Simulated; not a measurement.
# What BeBrF (built on the BaBrF structure) distorts into

Which phase does BeBrF (built on the BaBrF structure) fall into along its unstable mode, and how much energy does it gain?

Main program and level: unnamed code; DFT PBEsol, scalar-relativistic, plane waves, PAW.

Report form: inputs, costs, results and the conclusion, without the logs.

The structure was built from a prototype and need not be the compound's stable phase.

## (1) Set-up

Symmetry: P4/nmm, No. 129, tetragonal system. Conventional cell: a = 3.244 Å, b = 3.244 Å, c = 8.278 Å, α = 90.00°, β = 90.00°, γ = 90.00°. Nearest to Be lie 4 F at 1.91 Å and 4 Br at 2.70 Å. Nearest to Br lie 4 Be at 2.70 Å. Nearest to F lie 4 Be at 1.91 Å. Farther neighbours, and contacts between anions beyond the nearest, are not listed.

## (2) Response at finite wavevector

Stability and thermal properties need the whole zone. Linear response on a 4×4×2 q mesh gives force constants as far as a supercell of that size would, and the tensors from the zone-centre run are typed in so that the long-range dipole term is interpolated apart.

The input, input.yaml:

```yaml
crystal:
  lattice:
    - [3.2443410384, 0.0, 0.0]
    - [0.0, 3.2443410384, 0.0]
    - [0.0, 0.0, 8.2784535916]
  atoms:
    - { symbol: Be, position: [0.5, 0.0, 0.1226424927] }
    - { symbol: Be, position: [0.0, 0.5, 0.8773575073] }
    - { symbol: Br, position: [0.5, 0.0, 0.7050946705] }
    - { symbol: Br, position: [0.0, 0.5, 0.2949053295] }
    - { symbol: F, position: [0.0, 0.0, 0.0] }
    - { symbol: F, position: [0.5, 0.5, 0.0] }
kpoints:
  mp_grid: { grid: [8, 8, 4] }
hamiltonian:
  xc: pbesol
scf:
  occupations: { method: fixed }
output:
  eigenvalues: true
phonons:
  method: dfpt
  qmesh: [4, 4, 2]
  temperatures: { t_max: 1000, t_step: 50 }
  qpath:
    path:
      - [[0.0, 0.0, 0.0], [0.0, 0.5, 0.0], [0.5, 0.5, 0.0], [0.0, 0.0, 0.0], [0.0, 0.0, 0.5], [0.0, 0.5, 0.5], [0.5, 0.5, 0.5], [0.0, 0.0, 0.5]]
      - [[0.0, 0.5, 0.0], [0.0, 0.5, 0.5]]
      - [[0.5, 0.5, 0.0], [0.5, 0.5, 0.5]]
    npoints: 10
  non_analytic_term:
    high_frequency_dielectric_tensor: [[4.7929, 0.0, 0.0], [0.0, 4.7929, 0.0], [0.0, 0.0, 3.3812]]
    born_effective_charges:
      - { species: Be, tensor: [[2.9519, 0.0, 0.0], [0.0, 2.9519, 0.0], [0.0, 0.0, 2.0641]] }
      - { species: Be, tensor: [[2.9519, 0.0, 0.0], [0.0, 2.9519, 0.0], [0.0, 0.0, 2.0641]] }
      - { species: Br, tensor: [[-1.6854, 0.0, 0.0], [0.0, -1.6854, 0.0], [0.0, 0.0, -0.5092]] }
      - { species: Br, tensor: [[-1.6854, 0.0, 0.0], [0.0, -1.6854, 0.0], [0.0, 0.0, -0.5092]] }
      - { species: F, tensor: [[-1.2665, 0.0, 0.0], [0.0, -1.2665, 0.0], [0.0, 0.0, -1.5549]] }
      - { species: F, tensor: [[-1.2665, 0.0, 0.0], [0.0, -1.2665, 0.0], [0.0, 0.0, -1.5549]] }
    source: "zone-centre run at this cell"
```

Run with:

```
$ dft run input.yaml --threads 8 --pin off --max-ram 14336MiB --backend cpu --events-out ev --progress --plain --runs-dir out
```

Elapsed: 2.1 min, on 8 threads of AMD EPYC 9R14 (Zen 4), shared host; peak memory 1.2 GiB; 15 min of CPU time.

Read from the output:

```yaml
gap_on_the_k_mesh: 1.060 eV
volume_per_atom: 14.52 Å³
sum_rule_residual_before_enforcement: 5.69e-5 eV/Å²
lowest_frequency_on_the_path: -347.7 cm⁻¹
point_group: 4/mmm
highest_frequency_on_path_mesh_or_solved_points: 638.1 cm⁻¹
highest_optical_mode_at_the_zone_centre_no_lo_to_term: 541.7 cm⁻¹
lowest_optical_zone_centre_mode: -347.7 cm⁻¹
lowest_mode_on_the_q_mesh_acoustic_modes_at_gamma_apart: -347.7 cm⁻¹
```

Frequencies (cm⁻¹) solved at each irreducible wavevector; negative means imaginary. Frequencies by wavevector, by row:

| q in reciprocal lattice units | star | mode 1 | mode 2 | mode 3 | mode 4 | mode 16 | mode 17 | mode 18 |
| --- | --- | --- | --- | --- | --- | --- | --- | --- |
| 0 0 0 | 1 | -347.7 | -347.7 | -327 | -327 | 497.2 | 497.2 | 541.7 |
| 0 0 -0.5 | 1 | -347.1 | -347.1 | -327.4 | -327.4 | 497.1 | 542.1 | 638 |
| 0 0.25 0 | 4 | -343.4 | -328.8 | -290.1 | -103.7 | 463.8 | 504.9 | 558.2 |
| 0 0.25 -0.5 | 4 | -343.4 | -328.7 | -290.5 | -110.1 | 463.8 | 520.8 | 532.8 |
| 0 -0.5 0 | 2 | -326.6 | -326.6 | -271.4 | -271.4 | 363.6 | 532 | 532 |
| 0 -0.5 -0.5 | 2 | -326.7 | -326.7 | -270.1 | -270.1 | 363.6 | 534 | 534 |
| 0.25 0.25 0 | 4 | -339.2 | -306.8 | -209.2 | -202.1 | 376.8 | 528.1 | 536.2 |
| 0.25 0.25 -0.5 | 4 | -338.6 | -306.3 | -214.9 | -198.5 | 376.4 | 529.9 | 531.5 |
| 0.25 -0.5 0 | 4 | -315.1 | -315.1 | -263.2 | -263.2 | 382.8 | 526.4 | 526.4 |
| 0.25 -0.5 -0.5 | 4 | -316 | -316 | -263.5 | -263.5 | 384.9 | 527.2 | 527.2 |
| -0.5 -0.5 0 | 1 | -323.9 | -323.9 | -240 | -240 | 376.4 | 545.6 | 545.6 |
| -0.5 -0.5 -0.5 | 1 | -323.3 | -323.3 | -240 | -240 | 374.5 | 545.6 | 545.6 |

Interpolated from a 4×4×2 q mesh, with the LO-TO term (at Γ the limit along the path). Phonon branches along the path, in cm⁻¹:

```
    point  branch 1  branch 2  branch 3  branch 4  branch 15  branch 16  branch 17  branch 18
        Γ      -348      -327      -327       -58        461        497        497        542
  halfway      -343      -329      -290      -104        365        464        505        558
        X      -327      -327      -272      -272        364        364        532        532
  halfway      -315      -315      -263      -263        383        383        526        526
        M      -324      -324      -240      -240        376        376        546        546
  halfway      -339      -307      -209      -202        339        377        528        536
        Γ      -348      -327      -327       -58        461        497        497        542
  halfway      -347      -347      -327      -327        497        497        542        638
        Z      -347      -347      -327      -327        497        497        542        638
  halfway      -343      -329      -290      -110        382        464        521        533
        R      -327      -327      -270      -270        364        364        534        534
  halfway      -316      -316      -264      -264        385        385        527        527
        A      -323      -323      -240      -240        374        374        546        546
  halfway      -339      -306      -215      -198        338        376        530        532
        Z      -347      -347      -327      -327        497        497        542        638
jump to X      -327      -327      -272      -272        364        364        532        532
  halfway      -327      -327      -271      -271        364        364        533        533
        R      -327      -327      -270      -270        364        364        534        534
jump to M      -324      -324      -240      -240        376        376        546        546
  halfway      -324      -324      -240      -240        375        375        546        546
        A      -323      -323      -240      -240        374        374        546        546
```

Symmetry leaves 12 wavevectors to solve. The lowest mode among them, the acoustic zeros apart, lies at Γ and is imaginary, 347.7i cm⁻¹, so the energy falls along it.

## (3) The mode frozen in, largest atomic shift 0 Å

The mode followed lies at Γ with frequency 327.0i cm⁻¹ and is 2-fold degenerate, one of the unstable modes though not the softest. At small amplitude the pattern taken leaves space group no. 12 by a symmetry search on the positions. The undistorted cell that holds it gives the zero of energy on the same k mesh.

input.yaml, the sections that differ from step 2:

```yaml
scf:
  occupations: { method: gaussian, width: 0.02 }
output:
  forces: true
  stress: true
  eigenvalues: true
# crystal, kpoints, hamiltonian: as in step 2
# phonons: removed
```

Run time: 0.58 s. Hardware: 8 threads; peak memory 0.49 GiB; 3.2 s of CPU time.

This step gave:

```
pressure                         : 0.001552 GPa
energy from the undistorted cell : 0 meV/atom
```

At this level the gap is 1.06 eV on the k-mesh of the self-consistent run, which can miss the band edges.

## (4) The mode frozen in, largest atomic shift 0.6 Å

The atoms are moved along the unstable eigenvector, the largest shift by 0.6 Å, with the cell fixed.

input.yaml, the sections that differ from step 3:

```yaml
crystal:
  lattice:
    - [3.2443410384, 0.0, 0.0]
    - [0.0, 3.2443410384, 0.0]
    - [0.0, 0.0, 8.2784535916]
  atoms:
    - { symbol: Be, position: [0.6307704904, -0.1307704904, 0.1226424927] }
    - { symbol: Be, position: [-0.1307704904, 0.6307704904, 0.8773575073] }
    - { symbol: Br, position: [0.5076070759, -0.0076070759, 0.7050946705] }
    - { symbol: Br, position: [-0.0076070759, 0.5076070759, 0.2949053295] }
    - { symbol: F, position: [-0.0131572248, -0.0131572248, 0.0] }
    - { symbol: F, position: [0.5131572248, 0.5131572248, 0.0] }
# kpoints, hamiltonian, scf, output: as in step 3
```

The job ended after 0.8 s (8 threads; peak memory 0.53 GiB; 4.9 s of CPU time).

This step gave:

* pressure: 9.170 GPa
* gap on the k-mesh: 1.596 eV
* energy from the undistorted cell: -130.2 meV/atom

The energy, extrapolated to zero smearing, is -130.18 meV/atom against the undistorted cell.

The run ends at a pressure of 9.17 GPa, with forces up to 1.4 eV/Å.

## (5) Energy along the mode, all amplitudes (two of the runs are shown above)

An imaginary frequency means negative curvature, so the energy should fall and then rise again as anharmonic terms take over.

This step gave:

```yaml
depth_at_the_lowest_point_sampled: 130.2 meV/atom
largest_atomic_shift_at_that_point: 0.6 Å
```

Energy from the parent against largest atomic shift:

```
largest atomic shift (Å)  energy from the parent (meV/atom)
                   0.000                                  0
                   0.040                             -0.991
                   0.080                              -3.94
                   0.140                              -11.9
                   0.220                              -28.1
                   0.320                              -55.2
                   0.450                              -94.2
                   0.600                               -130
```

Displacement at unit largest shift by atom:

```csv
atom,x (Å),y (Å),z (Å),size
Be1,0.707,-0.707,0.000,1.000
Be2,-0.707,0.707,0.000,1.000
Br3,0.041,-0.041,0.000,0.058
Br4,-0.041,0.041,0.000,0.058
F5,-0.071,-0.071,0.000,0.100
F6,0.071,0.071,0.000,0.100
```

The energy still falls at the last step, so the rise lies beyond the steps tried.

## (6) Relaxing from the distorted cell

Starting from the lowest point found, all atoms and the cell are let go, so that strain and other modes of the same symmetry can join in.

Edit input.yaml of step 4 so:

```diff
@@ -17,3 +17,3 @@
 scf:
-  occupations: { method: gaussian, width: 0.02 }
+  occupations: { method: fixed }
 output:
@@ -22 +22,6 @@
   eigenvalues: true
+relax:
+  adjacent_minimum: "off"
+  f_tol: 0.002
+  max_steps: 120
+  cell: { stress_tol: 0.03 }
```

Run time: 69 s. Hardware: 8 threads; peak memory 0.72 GiB.

Step by step (22 of 62):

```
step  energy less that of the first step (eV)  largest force component (eV/Å)  pressure (GPa)  volume (Å³)
   1                                   0.0000                          1.2527            9.17        87.14
   4                                  -1.1610                          1.2987           -1.81       104.13
   7                                  -1.4784                          0.2011            0.17       108.64
  10                                  -1.4877                          0.0094            0.00       108.59
 13*                                  -1.6973                          0.0207            2.54       108.53
  16                                  -1.8211                          0.0346           -0.14       127.64
  18                                  -1.8251                          0.0153            0.00       126.65
 21*                                  -1.9039                          0.0083            0.66       126.80
  24                                  -1.9102                          0.0087           -0.01       140.96
  27                                  -1.9099                          0.0005            0.00       141.13
  30                                  -1.9457                          0.0073            0.00       146.77
  33                                  -1.9454                          0.0047            0.01       147.00
 36*                                  -1.9564                          0.0019            0.05       147.66
  39                                  -1.9563                          0.0726            0.10       148.96
  42                                  -1.9566                          0.0012            0.00       149.08
  45                                  -1.9553                          0.2633            0.54       149.52
  47                                  -1.9592                          0.1739            0.01       149.74
  50                                  -1.9632                          0.0046            0.00       149.52
 53*                                  -1.9634                          0.0018            0.01       149.90
  56                                  -1.9632                          0.0004            0.00       150.40
 59*                                  -1.9643                          0.0015            0.00       150.48
 62*                                  -1.9646                          0.0009            0.01       150.67
```

Relaxation steps marked * repeat the geometry before them on a plane-wave basis chosen anew for their cell, so energy and pressure can jump there. Other such steps can lie between the rows shown. Relaxation steps 31, 39, 45, 47, 51, 55 were tried and not accepted.

Forces are held to the 4 operations that the program found; a distortion that breaks them can't arise in this run.

```csv
cell as run,before,after,change
a (Å),3.244,4.303,+32.6 %
b (Å),3.244,4.303,+32.6 %
c (Å),8.278,8.433,+1.9 %
α (°),90.00,90.59,+0.7 %
β (°),90.00,89.41,-0.7 %
γ (°),90.00,105.18,+16.9 %
volume (Å³/atom),14.52,25.11,+72.9 %
```

The atoms that moved most (Å, as changes of fractional coordinates times the final cell):

| atom | dx | dy | dz | length |
| --- | --- | --- | --- | --- |
| Be2 | -0.897 | 0.897 | 0.040 | 1.269 |
| Be1 | 0.897 | -0.897 | -0.040 | 1.269 |
| Br3 | 0.060 | -0.060 | -0.118 | 0.146 |
| Br4 | -0.060 | 0.060 | 0.118 | 0.146 |
| F5 | -0.089 | -0.089 | 0.000 | 0.125 |
| F6 | 0.089 | 0.089 | 0.000 | 0.125 |

The relaxed structure:

```xyz
6
Lattice="4.2652 -0.5683 0.0181 -0.5683 4.2652 -0.0181 0.0461 -0.0461 8.4325" Properties=species:S:1:pos:R:3 pbc="T T T"
Be    3.6675   -1.8191    1.0080
Be   -1.7729    3.6213    7.4245
Br    2.2624   -0.4140    5.8366
Br   -0.3678    2.2162    2.5960
F    -0.1372   -0.1372    0.0000
F     1.9856    1.9856    0.0000
```

Numbers from this step:

* pressure: 0.008641 GPa
* gap on the k-mesh: 4.245 eV
* volume per atom: 25.11 Å³

The distorted start has space group C2/m; the relaxation ends in C2/m.

## (7) The new phase in its own primitive cell

The relaxed structure is symmetrised, reduced to its primitive cell and relaxed tightly, as its phonons need.

The input, input.yaml:

```yaml
crystal:
  lattice:
    - [3.4178563414, -2.614040307, 0.0]
    - [3.4178563414, 2.614040307, 0.0]
    - [-0.1098743285, 0.0, 8.4320683885]
  atoms:
    - { symbol: Be, position: [0.566431365, 0.566431365, 0.8828933941] }
    - { symbol: Be, position: [0.433568635, 0.433568635, 0.1171066059] }
    - { symbol: Br, position: [0.2702532598, 0.2702532598, 0.3090121358] }
    - { symbol: Br, position: [0.7297467402, 0.7297467402, 0.6909878642] }
    - { symbol: F, position: [0.712891286, 0.287108714, 0.0] }
    - { symbol: F, position: [0.287108714, 0.712891286, 0.0] }
kpoints:
  mp_grid: { grid: [6, 6, 4] }
hamiltonian:
  xc: pbesol
scf:
  occupations: { method: fixed }
output:
  forces: true
  stress: true
  eigenvalues: true
relax:
  adjacent_minimum: "off"
  f_tol: 0.001
  max_steps: 60
  cell: { stress_tol: 0.01 }
```

The job ended after 13 s (8 threads; peak memory 0.66 GiB).

Relaxation path:

```csv
step,energy less that of the first step (eV),largest force component (eV/Å),pressure (GPa),volume (Å³)
1,0.0000,0.0008,0.01,150.67
2,0.0001,0.0014,0.00,150.78
3,0.0006,0.0021,-0.01,151.25
4,0.0006,0.0095,0.01,151.25
5,0.0006,0.0005,0.00,151.23
6,0.0005,0.0010,0.00,151.18
7,0.0004,0.0007,0.00,151.09
8*,-0.0001,0.0009,0.01,151.09
9,0.0002,0.0013,0.00,151.37
10,0.0002,0.0004,0.00,151.40
11*,-0.0002,0.0002,0.00,151.40
12,0.0001,0.0019,0.00,151.66
13,0.0046,0.3298,-0.41,151.95
14,0.0002,0.0002,0.00,151.74
15*,-0.0003,0.0003,0.00,151.74
```

Relaxation steps marked * repeat the geometry before them on a plane-wave basis chosen anew for their cell, so energy and pressure can jump there. Relaxation steps 4, 13 were tried and not accepted.

Forces are held to the 4 operations that the program found; a distortion that breaks them can't arise in this run.

```csv
cell as run,before,after,change
a (Å),4.303,4.330,+0.6 %
b (Å),4.303,4.330,+0.6 %
c (Å),8.433,8.424,-0.1 %
α (°),90.59,90.89,+0.3 %
β (°),90.59,90.89,+0.3 %
γ (°),74.82,73.96,-1.1 %
volume (Å³/atom),25.11,25.29,+0.7 %
```

The atoms that moved most (Å, as changes of fractional coordinates times the final cell):

```
atom      dx     dy      dz  length
 Br4  -0.023  0.000   0.005   0.023
 Br3   0.023  0.000  -0.005   0.023
 Be2   0.007  0.000  -0.002   0.007
 Be1  -0.007  0.000   0.002   0.007
```

The relaxed structure:

```cif
data_structure
_symmetry_space_group_name_H-M 'P 1'
_symmetry_Int_Tables_number 1
_cell_length_a 4.3298
_cell_length_b 4.3298
_cell_length_c 8.4235
_cell_angle_alpha 90.886
_cell_angle_beta 90.886
_cell_angle_gamma 73.964
_cell_volume 151.74
loop_
_atom_site_label
_atom_site_type_symbol
_atom_site_fract_x
_atom_site_fract_y
_atom_site_fract_z
_atom_site_occupancy
Be1 Be 0.56548 0.56548 0.88312 1
Be2 Be 0.43452 0.43452 0.11688 1
Br3 Br 0.27355 0.27355 0.30844 1
Br4 Br 0.72645 0.72645 0.69156 1
F5 F 0.71366 0.28634 0.00000 1
F6 F 0.28634 0.71366 0.00000 1
```

Numbers from this step:

| Item | Value |
| --- | --- |
| pressure | 0.003213 GPa |
| gap on the k-mesh | 4.262 eV |
| volume per atom | 25.29 Å³ |
| direct gap on mesh | 4.341 eV |

The largest force component left is 0.28 meV/Å and the pressure is 0.003 GPa, within the tolerances set. The cell now holds 25.29 Å³/atom.

(Part 1 of 2 ends here.)

[Long decimals in the printed logs are rounded to 6 places.]

[Logs are printed without paths, hosts, clocks, repeated set-up lines and the standing remarks that a program may print on its own settings, such as how far it seeks lower states.]

[Hosts, paths, dates, database ids (printed as entryN), source tags and the programs' standing remarks are cut or masked in the printed files.]

[Where the starting crystal was built by hand or by swapping elements, it need not be the compound's stable phase.]
